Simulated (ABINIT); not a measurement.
# A GW chain in ABINIT: AlGaP2 (zincblende [001] superlattice) (P-4m2)

Aim: the G0W0 gap of AlGaP2 (zincblende [001] superlattice) (P-4m2) on LDA, step by step.

Calculated with ABINIT 10.8.3; LDA and many-body steps on it, plane waves.

Most raw output is cut from this account.

The structure was built from a prototype and need not be the compound's stable phase.

## 1. The structure

The structure is tetragonal, space group P-4m2 (No. 115). Conventional cell: a = 3.832 Å, b = 3.832 Å, c = 5.405 Å, α = 90.00°, β = 90.00°, γ = 90.00°. Ga has 4 P at 2.34 Å nearest. Nearest to P lie 2 Ga at 2.34 Å and 2 Al at 2.35 Å. Nearest to Al lie 4 P at 2.35 Å. It derives from GaP. Farther neighbours are not listed.

Coordinates:

```cif
data_structure
_symmetry_space_group_name_H-M 'P-4m2'
_symmetry_Int_Tables_number 115
_cell_length_a 3.8318
_cell_length_b 3.8318
_cell_length_c 5.4048
_cell_angle_alpha 90.000
_cell_angle_beta 90.000
_cell_angle_gamma 90.000
_cell_volume 79.36
loop_
_atom_site_label
_atom_site_type_symbol
_atom_site_symmetry_multiplicity
_atom_site_Wyckoff_symbol
_atom_site_fract_x
_atom_site_fract_y
_atom_site_fract_z
_atom_site_occupancy
Ga1 Ga 1 a 0.00000 0.00000 0.00000 1
P1 P 2 g 0.50000 0.00000 0.24925 1
Al1 Al 1 c 0.50000 0.50000 0.50000 1
```

The structure was relaxed with LDA. The structure type comes from a generator and need not be one that this composition takes. The runs that relaxed it are not among those shown.

## 2. Ground state

This step: ABINIT 10.8.3; DFT, LDA, plane waves, norm-conserving pseudopotentials.

The ground-state density comes first.

run.abi

```
acell 3*1.0 Angstrom
rprim 
  3.831797478269 -0.000000000000 -0.000000000000
  -0.000000000000 3.831797478269 0.000000000000
  -0.000000000000 0.000000000000 5.404841216857
ntypat 3
znucl 31 15 13
natom 4
typat 1 2 3 2
xred 
  0.000000000000 0.000000000000 0.125000000000
  0.500000000000 0.000000000000 0.374249172141
  0.500000000000 0.500000000000 0.625000000000
  0.000000000000 0.500000000000 0.875750827859
pp_dirpath "pseudos"
pseudos "Ga.upf, P.upf, Al.upf"
ecut 45
ngkpt 6 6 4
nshiftk 1
shiftk 0 0 0
kptopt 1
chksymbreak 0
nband 23
occopt 1
tolvrs 1e-10
nstep 60
prtwf 0
optforces 0
optstress 0
indata_prefix "in"
outdata_prefix "out"
tmpdata_prefix "tmp"
```

Command:

```bash
OMP_NUM_THREADS=1 mpirun -n 4 abinit run.abi > log
```

Wall time 65 s (4 MPI ranks of Arm Neoverse V2, shared host); peak memory 0.43 GiB.

This step gave:

- total energy: -7191.6055 eV
- gap: 1.440 eV
- k of the valence top: 0, 0, 0
- k of the conduction bottom: 0.5, 0.5, 0
- least direct gap: 1.496 eV

The gap is indirect, with the least direct gap 0.06 eV higher.

## 3. Empty states on the mesh, 4×4×4 mesh, 246 bands

The sums over transitions need many empty states on a uniform mesh; this step solves for them.

Edit run.abi of step 2 so:

```diff
@@ -17,3 +17,3 @@
 ecut 45
-ngkpt 6 6 4
+ngkpt 4 4 4
 nshiftk 1
@@ -22,9 +22,10 @@
 chksymbreak 0
-nband 23
-occopt 1
-tolvrs 1e-10
+iscf -2
+irdden 1
+istwfk *1
+nband 246
+nbdbuf 22
+tolwfr 1e-09
 nstep 60
-prtwf 0
-optforces 0
-optstress 0
+prtvol 0
 indata_prefix "in"
```

Elapsed: 6.7 min, on 4 MPI ranks; peak memory 0.91 GiB.

Numbers from this step:

* gap: 1.440 eV
* k of the valence top: 0, 0, 0
* k of the conduction bottom: 0.5, 0.5, 0
* least direct gap: 1.496 eV
* k points computed: 18
* lowest point of the top converged band, above the valence top: 95.9449 eV

On this mesh the gap is 1.440 eV.

## 4. Screening, 4×4×4 mesh, 224 bands, screening to 163.3 eV

The RPA dielectric matrix is built and inverted for each q.

This step: RPA screening on LDA, plane waves, norm-conserving pseudopotentials.

Edit run.abi of step 3 so:

```diff
@@ -22,10 +22,11 @@
 chksymbreak 0
-iscf -2
-irdden 1
 istwfk *1
-nband 246
-nbdbuf 22
-tolwfr 1e-09
-nstep 60
-prtvol 0
+occopt 1
+irdwfk 1
+optdriver 3
+nband 224
+ecuteps 6
+inclvkb 2
+awtr 1
+symchi 1
 indata_prefix "in"
```

Run time: 11 min. Hardware: 4 MPI ranks; peak memory 5.8 GiB.

Numbers from this step:

```yaml
eps_infinity_with_local_fields_on_this_mesh_along_the_program_s_q_direction: 11.08
the_same_without_local_fields: 12.39
plasma_frequency: 24.31 eV
plane_waves_in_the_screening_matrix: 359
```

Local fields lower ε∞ by 11 %. On a Γ-centred mesh this coarse the value itself is usually too large, while a short band sum pulls it down.

## 5. Self-energy, 4×4×4 mesh, 224 bands, screening to 163.3 eV

The self-energy is evaluated for the states that the input lists, and the levels follow from it, in one-shot runs by the linearised quasiparticle equation.

This step: G0W0 on LDA, plane waves, norm-conserving pseudopotentials.

Edit run.abi of step 4 so:

```diff
@@ -25,8 +25,17 @@
 irdwfk 1
-optdriver 3
+optdriver 4
 nband 224
+gwcalctyp 0
+ecutsigx 45
+symsigma 1
+nkptgw 2
+kptgw 
+  0.0000000000 0.0000000000 0.0000000000
+  0.5000000000 0.5000000000 0.0000000000
+bdgw 
+  16 19
+  15 19
 ecuteps 6
-inclvkb 2
-awtr 1
-symchi 1
+irdscr 1
+ppmodel 1
 indata_prefix "in"
```

Run time: 54 s. Hardware: 4 MPI ranks; peak memory 5.2 GiB; 3.6 min of CPU time.

Numbers from this step:

- G0W0 gap on the points computed: 2.329 eV
- starting gap on the mesh: 1.440 eV
- k of the valence top: 0, 0, 0
- k of the conduction bottom: 0.5, 0.5, 0
- Z at the valence top: 0.773
- Z at the conduction bottom: 0.801
- least direct G0W0 gap on the computed points: 2.374 eV

The gap on the mesh goes from 1.44 eV to 2.33 eV, a correction of +0.89 eV.

Limits: finite bands, cutoff and mesh; no spin-orbit coupling; coarse k mesh. v1 is the top filled band, c1 the lowest empty one. The levels before and after the correction (eV, zero at the valence-band top of each column):

```csv
,conduction bottom,valence top
Kohn-Sham,1.44,0.00
G0W0,2.33,0.00
```

```csv
,level,energy (eV)
Kohn-Sham,Γ v2-v1,0.000
Kohn-Sham,Γ c1,1.496
Kohn-Sham,Γ c2,1.729
Kohn-Sham,(0.5 0.5 0) v3-v2,-2.469
Kohn-Sham,(0.5 0.5 0) v1,-2.410
Kohn-Sham,(0.5 0.5 0) c1-c2,1.440
G0W0,Γ v2-v1,0.000
G0W0,Γ c1,2.374
G0W0,Γ c2,2.844
G0W0,(0.5 0.5 0) v3-v2,-2.483
G0W0,(0.5 0.5 0) v1,-2.557
G0W0,(0.5 0.5 0) c1-c2,2.329
```

## 6. Where the time went

Times are wall times on 4 MPI ranks of Arm Neoverse V2, shared host, good to a factor of about two.

```csv
step,time,share,memory (GiB)
ground state,65 s,5 %,0.43
empty states on the mesh,6.7 min,34 %,0.91
screening,11 min,56 %,5.8
self-energy,54 s,5 %,5.2
```

## 7. Outcome

```
LDA gap              : 1.44 eV, indirect
G0W0 gap on the mesh : 2.33 eV
GW settings          : 4×4×4 mesh, 224 bands, screening to 163.3 eV, Godby-Needs plasmon pole
known limits         : not at the basis limit; no spin-orbit coupling; coarse k mesh
```

In words: G0W0 moves the gap on the mesh from 1.44 eV to 2.33 eV (+0.89 eV), with Z of 0.77 and 0.80 at the edges. Local fields lower the RPA ε∞ on this mesh from 12.39 to 11.08; a Γ-centred mesh this coarse tends to raise both, most where the direct gap is narrow, while a short band sum lowers them. Only 2 of the mesh's irreducible points were corrected, so a valley elsewhere could overtake. The dearest step here is «screening». Bands and cutoff are finite, so the gap is not at the basis limit. The miss can reach some tenths of an eV and take either sign; the mesh is an error of its own. In the G0W0 run levels were corrected at 2 k points alone, so a gap called «on the mesh» is the least over those, and an edge elsewhere would be missed. The 4×4×4 mesh is coarse for this cell, which bears on the long-range parts of exchange and screening. The many-body steps are scalar-relativistic: spin-orbit coupling is not in them.

[Paths, hosts, dates, memory and timing lines, banners, echoed tables and standing remarks are left out of the program output.]

[Logs are printed without paths, hosts, clocks, repeated set-up lines and the standing remarks that a program may print on its own settings, such as how far it seeks lower states.]

[Runs of the session that timed out or met a known fault of the program may be left out.]

[Hosts, paths, dates, database ids (printed as entryN), source tags and the programs' standing remarks are cut or masked in the printed files.]

[G0W0 gaps are taken among the corrected bands and points alone; a level outside them can change the order at an edge.]

[Where the unnamed code stands beside ABINIT at settings called matched, ABINIT's density can come from a denser mesh and the files from another edition; pairs whose starting gaps differed by over 0.03 eV were left out, so agreement reads better than it is.]
